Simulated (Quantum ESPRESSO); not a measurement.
# ordered Mg(1-x)Ca(x)O in the cubic cell: a series in the share x of Ca, part 2 of 6

Wanted: a table for ordered Mg(1-x)Ca(x)O in the cubic cell against the share x of Ca, and what can be fitted to it.

Quantum ESPRESSO 7.5; plane-wave DFT, LDA, GBRV ultrasoft pseudopotentials.

So far. Step 2 (Relaxing cell and ions, 0):  The last row is no step: it is a fresh SCF in the final cell with a new plane-wave basis, +3 meV from the row before.

### Step 3. Ground state, 0

The self-consistent run of this member.

The input, m0.scf.in:

```
&control
  prefix = 'm0.scf'
  outdir = './out'
  pseudo_dir = './pseudo'
  calculation = 'scf'
  tprnfor = .true.
/
&system
  ibrav = 0
  nat = 8
  ntyp = 2
  ecutwfc = 40
  ecutrho = 200
  occupations = 'fixed'
  nbnd = 36
/
&electrons
  conv_thr = 1e-09
  mixing_beta = 0.6
  electron_maxstep = 120
/
ATOMIC_SPECIES
  Mg  24.3050  mg_lda_v1.4.uspp.F.UPF
  O   15.9990  o_lda_v1.2.uspp.F.UPF
CELL_PARAMETERS angstrom
  4.16102977200000 0.00000000000000 0.00000000000000
  0.00000000000000 4.16102977200000 0.00000000000000
  0.00000000000000 0.00000000000000 4.16102977200000
ATOMIC_POSITIONS crystal
  Mg  0.000000000000 0.000000000000 0.000000000000
  Mg  0.500000000000 0.500000000000 0.000000000000
  Mg  0.500000000000 0.000000000000 0.500000000000
  Mg  0.000000000000 0.500000000000 0.500000000000
  O   0.500000000000 0.000000000000 0.000000000000
  O   0.000000000000 0.500000000000 0.000000000000
  O   0.000000000000 0.000000000000 0.500000000000
  O   0.500000000000 0.500000000000 0.500000000000
K_POINTS automatic
  6 6 6 0 0 0
```

Run with:

```sh
OMP_NUM_THREADS=1 mpirun -n 4 pw.x -nk 4 -in m0.scf.in > m0.scf.out
```

What it wrote:

```text
[banner, memory and clock lines left out]
Program PWSCF v.7.5 starts
[citation notice left out]

[...]
Message from routine setup:
[...]
bravais-lattice index     =            0
     lattice parameter (alat)  =       7.8632  a.u.
     unit-cell volume          =     486.1822 (a.u.)^3
     number of atoms/cell      =            8
     number of atomic types    =            2
     number of electrons       =        64.00
     number of Kohn-Sham states=           36
     kinetic-energy cutoff     =      40.0000  Ry
     charge density cutoff     =     200.0000  Ry
     scf convergence threshold =      1.0E-09
     mixing beta               =       0.6000
     number of iterations used =            8  plain     mixing
     Exchange-correlation= SLA  PZ   NOGX NOGC
                           (   1   1   0   0   0   0   0)

[...]
PseudoPot. # 1 for Mg read from file:
     ./pseudo/mg_lda_v1.4.uspp.F.UPF
     Pseudo is Ultrasoft, Zval = 10.0
     Generated by new atomic code, or converted to UPF format
     Using radial grid of  821 points,  7 beta functions with:
                l(1) =   0
                l(2) =   0
                l(3) =   0
                l(4) =   1
                l(5) =   1
                l(6) =   2
                l(7) =   2
     Q(r) pseudized with  8 coefficients,  rinner =    1.200   1.200   1.200
                                                       1.200   1.200

     PseudoPot. # 2 for O  read from file:
     ./pseudo/o_lda_v1.2.uspp.F.UPF
     Pseudo is Ultrasoft + core correction, Zval =  6.0
     Generated by new atomic code, or converted to UPF format
     Using radial grid of  737 points,  5 beta functions with:
                l(1) =   0
                l(2) =   0
                l(3) =   1
                l(4) =   1
                l(5) =   2
     Q(r) pseudized with  8 coefficients,  rinner =    0.900   0.900   0.900
                                                       0.900   0.900

     atomic species   valence    mass     pseudopotential
     Mg               10.00    24.30500     Mg( 1.00)
     O                 6.00    15.99900     O ( 1.00)

     48 Sym. Ops., with inversion, found

[...]
number of k points=    20
[...]
Dense  grid:    23127 G-vectors     FFT dimensions: (  36,  36,  36)

     Smooth grid:    16663 G-vectors     FFT dimensions: (  32,  32,  32)

     Check: negative core charge=   -0.000003

     Initial potential from superposition of free atoms

     starting charge      62.7992, renormalised to      64.0000
     Starting wfcs are   36 randomized atomic wfcs

     per-process dynamical memory:    31.9 Mb

     Self-consistent Calculation

     iteration #  1     ecut=    40.00 Ry     beta= 0.60
     Davidson diagonalization with overlap
     ethr =  1.00E-02,  avg # of iterations =  4.0

     total energy              =    -629.92951189 Ry
     estimated scf accuracy    <       1.49159675 Ry

     iteration #  2     ecut=    40.00 Ry     beta= 0.60
[...]
total energy              =    -630.38438182 Ry
     estimated scf accuracy    <       0.66185098 Ry

     iteration #  3     ecut=    40.00 Ry     beta= 0.60
[...]
total energy              =    -630.49546423 Ry
     estimated scf accuracy    <       0.00945589 Ry

     iteration #  4     ecut=    40.00 Ry     beta= 0.60
[...]
total energy              =    -630.49606458 Ry
     estimated scf accuracy    <       0.00127897 Ry

     iteration #  5     ecut=    40.00 Ry     beta= 0.60
[...]
c_bands:  1 eigenvalues not converged
[...]
total energy              =    -630.49632384 Ry
     estimated scf accuracy    <       0.00006239 Ry

     iteration #  6     ecut=    40.00 Ry     beta= 0.60
[...]
total energy              =    -630.49634069 Ry
     estimated scf accuracy    <       0.00000544 Ry

     iteration #  7     ecut=    40.00 Ry     beta= 0.60
[...]
total energy              =    -630.49634040 Ry
     estimated scf accuracy    <       0.00000121 Ry

     iteration #  8     ecut=    40.00 Ry     beta= 0.60
[...]
total energy              =    -630.49634067 Ry
     estimated scf accuracy    <          5.4E-09 Ry

     iteration #  9     ecut=    40.00 Ry     beta= 0.60
[...]
total energy              =    -630.49634067 Ry
     estimated scf accuracy    <          7.6E-09 Ry

     iteration # 10     ecut=    40.00 Ry     beta= 0.60
[...]
End of self-consistent calculation

          k = 0.0000 0.0000 0.0000 (  2103 PWs)   bands (ev):

   -63.4318 -63.4165 -63.4165 -63.4165 -30.9300 -30.9300 -30.9300 -30.8761
   -30.8761 -30.8761 -30.8761 -30.8761 -30.8761 -30.8414 -30.8414 -30.8414
    -9.2546  -7.5246  -7.5246  -7.5246   3.6369   3.6369   3.6369   6.4942
     6.4942   6.4942   6.4942   6.4942   6.4942   7.9110   7.9110   7.9110
    12.9547  18.0285  18.0286  18.0287

          k = 0.0000 0.0000 0.1667 (  2052 PWs)   bands (ev):

   -63.4308 -63.4176 -63.4165 -63.4165 -30.9263 -30.9263 -30.9247 -30.8797
   -30.8797 -30.8767 -30.8767 -30.8738 -30.8738 -30.8481 -30.8437 -30.8437
    -9.1426  -7.6434  -7.5056  -7.5055   3.7751   3.7751   3.8079   6.2136
     6.2136   6.3747   6.3747   6.5733   6.5733   7.3778   7.7960   7.7960
    13.5477  17.1021  17.3253  17.3253

[...]
highest occupied, lowest unoccupied level (ev):     7.9110   12.9547

!    total energy              =    -630.49634067 Ry
     estimated scf accuracy    <          1.4E-10 Ry

     The total energy is the sum of the following terms:
     one-electron contribution =    -340.67489297 Ry
     hartree contribution      =     189.59375056 Ry
     xc contribution           =     -95.69938341 Ry
     ewald contribution        =    -383.71581486 Ry

     convergence has been achieved in  10 iterations

     Forces acting on atoms (cartesian axes, Ry/au):

     atom    1 type  1   force =     0.00000000    0.00000000    0.00000000
     atom    2 type  1   force =     0.00000000    0.00000000    0.00000000
     atom    3 type  1   force =     0.00000000    0.00000000    0.00000000
     atom    4 type  1   force =     0.00000000    0.00000000    0.00000000
     atom    5 type  2   force =     0.00000000    0.00000000    0.00000000
     atom    6 type  2   force =     0.00000000    0.00000000    0.00000000
     atom    7 type  2   force =     0.00000000    0.00000000    0.00000000
     atom    8 type  2   force =     0.00000000    0.00000000    0.00000000

     Total force =     0.000000     Total SCF correction =     0.000000

[...]
```

The job ended after 5.8 s (4 MPI ranks of Intel Xeon Platinum 8375C at 2.90GHz (Ice Lake), shared host; peak memory 0.36 GiB).

This step gave:

| Item | Value |
| --- | --- |
| free energy | -8578.3397 eV |
| valence top, on the run's zero | 7.911 eV |
| conduction bottom, on the run's zero | 12.95 eV |
| gap by band count | 5.044 eV |

(Continued in part 3 of 6.)

[Logs are printed without paths, hosts, clocks, repeated set-up lines and the standing remarks that a program may print on its own settings, such as how far it seeks lower states.]

[Hosts, paths, dates, database ids (printed as entryN), source tags and the programs' standing remarks are cut or masked in the printed files.]

[Maps of the electrostatic potential energy from the unnamed code leave out the sawtooth potential of an applied field or a dipole correction, so their vacuum need not be flat; planar profiles and work functions include it.]
